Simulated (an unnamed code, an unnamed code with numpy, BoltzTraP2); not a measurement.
# Li3TeBr (invented, antiperovskite type): band edges, effective masses and transport, part 4 of 4

How do electrons and holes move in Li3TeBr (invented, antiperovskite type)? Find the band edges, their curvature and the transport coefficients against doping.

unnamed code; DFT PBEsol, scalar-relativistic, plane waves, PAW.

So far, gap on the ground-state mesh (eV): step 2 (a first look on a coarse mesh) 2.39; step 3 (relaxing the structure) 3.10; step 5 (tight relaxation) 3.10; step 7 (curvature at the band edges) 3.10. Also hole density-of-states mass at 300 K (m_e): step 8 (transport from the interpolated bands) 4.22.

## 9. The same bands in BoltzTraP2

A public code on the same bands checks the own sums.

This step: DFT PBEsol, scalar-relativistic, plane waves, PAW; rigid bands, constant relaxation time (BoltzTraP2 26.3.1).

Run with:

```sh
$ btp2 -vv -n 4 interpolate -m 5 -e -0.13 -E 0.13 boltztrap.boltztrap
$ btp2 -vv -n 4 integrate interpolation.bt2 300:801:250
```

Numbers of over 12 decimals in the logs are rounded to 6 here.

Output:

```text
[... loader messages cut ...]
INFO    │ successfully loaded a VASP calculation
INFO    │ Fermi energy: 0.103950
INFO    │ Number of independent second-order linear response tensors: 1
INFO    │ Nvalence (before BANDANA) = 32.0
INFO    │ BANDANA output
INFO    │ 10 -0.025453 0.000816646 True
INFO    │ 11 -0.025453 0.00646748 True
INFO    │ 12 -0.00925292 0.016619 True
INFO    │ 13 0.00827133 0.038360 True
INFO    │ 14 0.011326 0.046935 True
INFO    │ 15 0.011326 0.046935 True
INFO    │ 16 0.160964 0.248441 True
INFO    │ 17 0.226013 0.248804 True
INFO    │ 18 0.226120 0.263083 True
INFO    │ Nvalence (after BANDANA chops off low and high lying bands) = 12.0
INFO    │ there are 56 irreducible k points in the input
INFO    │ 280 irreducible k points have been requested
INFO    │ 48 unique rotations
INFO    │ 13440 total k points in the sphere
INFO    │ 393 irreducible k points have been generated
INFO    │ the interpolation took 0.0192 s
INFO    │ about to save the results to <dir>
INFO    │ saving the results took 0.0188 s
INFO    │ successfully loaded a BT2 calculation
INFO    │ Fermi energy: 0.103950
INFO    │ sucessfully loaded interpolation.bt2
INFO    │ rebuilding the bands took 0.0978 s
INFO    │ computing the DOS took 0.0471 s
INFO    │ smoothing the DOS took 0.000361 s
INFO    │ Temperatures: [300. 550. 800.]
INFO    │ Fermi level from DFT: 0.103950
INFO    │ Refined Fermi level: 0.103898
INFO    │ Intrinsic chemical potential for each T: [0.1038979 0.1038979 0.1038979]
INFO    │ Chemical potentials: [-1.89240492e-03 -1.41800892e-03 -9.43612932e-04 -4.69216939e-04
INFO    │  ...
INFO    │ computing the FD moments took 0.0735 s
INFO    │ trace output file: interpolation.trace
INFO    │ conductivity/seebeck output file: interpolation.condtens
INFO    │ Hall coefficient output file: interpolation.halltens
INFO    │ JSON output file: interpolation.btj
```

Elapsed: 2.1 s, on 4 threads of AMD EPYC 9R45 (Zen 5), shared host; peak memory 0.6 GiB; 2.4 s of CPU time.

Resolved: 1.6 or more steps of the interpolation mesh to the thermal or Fermi wavevector, and some 400 points in the thermal shell; interpolated between the rows of .condtens and .halltens to the stated doping; x, y and z agree. Transport, by row:

```
T (K)  doping (cm^-3, + holes)  mu - E_VBM (eV)  S x (uV/K)  sigma/tau x (1/(Ω m s))  kappa_e/tau x (W/(m K s))  R_H xyz, B along z (cm³/C)  resolved by the mesh
  300                 -1.00e21            3.522       -31.7                  6.11e19                    4.42e14                    -0.00621                    no
  300                 -3.00e20            3.336       -57.6                  2.04e19                    1.44e14                     -0.0213                    no
  300                 -1.00e20            3.246      -112.3                  7.28e18                    5.10e13                     -0.0633                    no
  300                 -3.00e19            3.182      -156.4                  2.38e18                    1.83e13                      -0.206                    no
  300                 -1.00e19            3.135      -213.1                  8.26e17                    6.56e12                      -0.617                    no
  300                 -1.00e18            3.064      -388.5                  8.29e16                    6.32e11                       -6.29                    no
  300                  1.00e18           0.1395       695.7                  2.75e16                    1.43e11                        5.06                   yes
  300                  1.00e19           0.0796       497.7                  2.75e17                    1.43e12                       0.505                   yes
  300                  3.00e19           0.0506       403.7                  8.24e17                    4.29e12                       0.168                   yes
  300                  1.00e20           0.0171       301.9                  2.74e18                    1.43e13                      0.0497                   yes
  300                  3.00e20          -0.0176       211.9                  8.15e18                    4.32e13                      0.0162                   yes
  300                  1.00e21          -0.0683       122.7                  2.55e19                    1.51e14                      0.0047                    no
  550                 -1.00e21            3.516       -54.3                  6.05e19                    7.60e14                    -0.00622                   yes
  550                 -3.00e20            3.325      -105.9                  2.02e19                    2.42e14                      -0.021                    no
  550                 -1.00e20            3.223      -170.5                  7.14e18                    8.44e13                     -0.0628                    no
  550                 -3.00e19            3.142      -248.8                  2.24e18                    2.82e13                      -0.209                   yes
  550                 -1.00e19             3.08      -330.3                  7.60e17                    9.94e12                      -0.626                   yes
  550                 -1.00e18            2.966      -521.1                  7.67e16                    1.02e12                       -6.27                   yes
  550                  1.00e18           0.3082       774.5                  2.37e16                    2.10e11                        4.61                   yes
  550                  1.00e19           0.1989       576.3                  2.37e17                    2.10e12                        0.46                   yes
  550                  3.00e19           0.1464       481.8                  7.09e17                    6.31e12                       0.153                   yes
  550                  1.00e20           0.0879       378.9                  2.35e18                    2.10e13                      0.0457                   yes
  550                  3.00e20           0.0319       286.6                  6.94e18                    6.31e13                       0.015                   yes
  550                  1.00e21          -0.0378         191                  2.19e19                    2.08e14                     0.00426                   yes
  800                 -1.00e21            3.506       -77.4                  5.92e19                    1.03e15                    -0.00624                   yes
  800                 -3.00e20            3.306      -142.8                  1.97e19                    3.24e14                      -0.021                   yes
  800                 -1.00e20            3.188      -217.1                  6.89e18                    1.13e14                      -0.063                    no
  800                 -3.00e19            3.087      -308.1                  2.12e18                    3.56e13                       -0.21                   yes
  800                 -1.00e19            3.006      -397.6                  7.14e17                    1.22e13                       -0.63                   yes
  800                 -1.00e18            2.844      -593.2                  7.18e16                    1.23e12                       -6.31                   yes
  800                  1.00e18           0.4966       823.5                  2.00e16                    2.28e11                        3.99                   yes
  800                  1.00e19           0.3378       625.2                  2.00e17                    2.29e12                       0.399                   yes
  800                  3.00e19           0.2618       530.6                  5.99e17                    6.86e12                       0.133                   yes
  800                  1.00e20           0.1778       427.4                  1.99e18                    2.28e13                      0.0396                   yes
  800                  3.00e20           0.0992         334                  5.89e18                    6.81e13                      0.0129                   yes
  800                  1.00e21           0.0069       234.8                  1.88e19                    2.21e14                     0.00359                   yes
```

Where its mesh resolves the carriers it lies within 2 µV/K of the own sums, in the mean over directions.

## 10. Transport again, with the gap or the interpolation changed

Another number of star functions tests whether the interpolation has settled.

This step: DFT PBEsol, scalar-relativistic, plane waves, PAW (unnamed code with numpy post-processing).

This step gave:

- hole density-of-states mass at 300 K: 4.23 m_e, all valleys
- electron density-of-states mass at 300 K: 0.344 m_e, all valleys; rough where light

Mean of the diagonal. Seebeck coefficient against n-type doping:

```
n-type doping (cm^-3)  300 K (μV/K)  600 K (μV/K)  900 K (μV/K)
               1.0e17          -579          -735          -811
               1.0e18          -383          -537          -613
               3.0e18          -294          -444          -519
               1.0e19             -          -346          -417
               3.0e19             -          -262          -326
               1.0e20          -108          -180          -233
               3.0e20         -62.5          -114          -155
               1.0e21         -30.5         -59.3         -86.3
```

Mean of the diagonal. The Seebeck coefficient by p-type doping:

```
p-type doping (cm^-3)  300 K (μV/K)  600 K (μV/K)  900 K (μV/K)
               1.0e17           893           985          1036
               1.0e18           694           787           838
               3.0e18           600           692           743
               1.0e19           496           588           640
               3.0e19           402           494           545
               1.0e20           301           391           442
               3.0e20           212           298           348
               1.0e21           124           202           248
```

Settings: bands on 10×10×10 points, 185 star functions (2 a point), sums on 50×50×50; no shift of the gap.

For p-type 1e18 cm⁻³ at 900 K the Seebeck coefficient goes from 838 to 838 µV/K.

## 11. What came out

* gap: 3.103 eV, indirect
* valence-band maximum: M
* conduction-band minimum: Γ
* electron masses (mₑ): 0.319, 0.319, 0.319
* hole valleys: 3
* hole masses along [100], from the top branch down (mₑ): 0.904, 0.904
* hole masses along [111], from the top branch down (mₑ): 1.9, 0.584
* Seebeck coefficient at 300 K, n-type 1e19 cm⁻³ (x, y, z): -212, -212, -212 µV/K
* Seebeck coefficient at 300 K, p-type 1e19 cm⁻³ (x, y, z): 497, 497, 497 µV/K

**Reading.** Li3TeBr (invented, antiperovskite type) has an indirect gap of 3.10 eV at this level, from M to Γ, with conductivity masses of 0.32 mₑ (from the curvature) for electrons and 1.0 mₑ (thermal average) for holes. The conduction valley is nearly isotropic. A second conduction valley lies only 0.095 eV higher and fills at high doping or temperature. The valence top is 2-fold degenerate, so holes have several branches whose masses depend on direction. At 1e20 cm⁻³ and 300 K the power factor over τ is larger for holes, by a factor of 2.9; equal relaxation times are assumed, which favours heavy bands. BoltzTraP2 and the finer own interpolation differ by 1 µV/K in the median over 5 shared points, 1 at most. Between 1e17 and 1e18 cm⁻³ the Seebeck coefficient of holes falls by 198 µV/K, the (k/e) ln 10 = 198 µV/K a decade of a non-degenerate gas. At 300 K and 1e18 cm⁻³ the electrons give a Lorenz number of 2.62e-8 V²/K², against 1.86e-8 for one parabolic band: non-parabolic or further bands raise it, and so does an edge that the interpolation resolves poorly, so the value is rough. Holes in wide-gap halides tend to trap themselves and hop, and such crystals are hard to dope, so the p-type rows are formal. The order of the valleys is fragile: by their volume potentials in PBEsol the M valley drops below the Γ valley at a volume change of about -3.2 %. Semilocal functionals usually give gaps that are too small, and light masses that are too light along with them. Spin–orbit coupling is left out, which can shift and split bands of the heavier elements. The structure was built on a prototype and is not known to exist; its stability against other structures was not tested. A zone-centre mode is imaginary: this structure is unstable and would distort.

[Launcher and loader lines and one remark on files are left out of these logs.]

[Logs are printed without paths, hosts, clocks, repeated set-up lines and the standing remarks that a program may print on its own settings, such as how far it seeks lower states.]

[Hosts, paths, dates, database ids (printed as entryN), source tags and the programs' standing remarks are cut or masked in the printed files.]
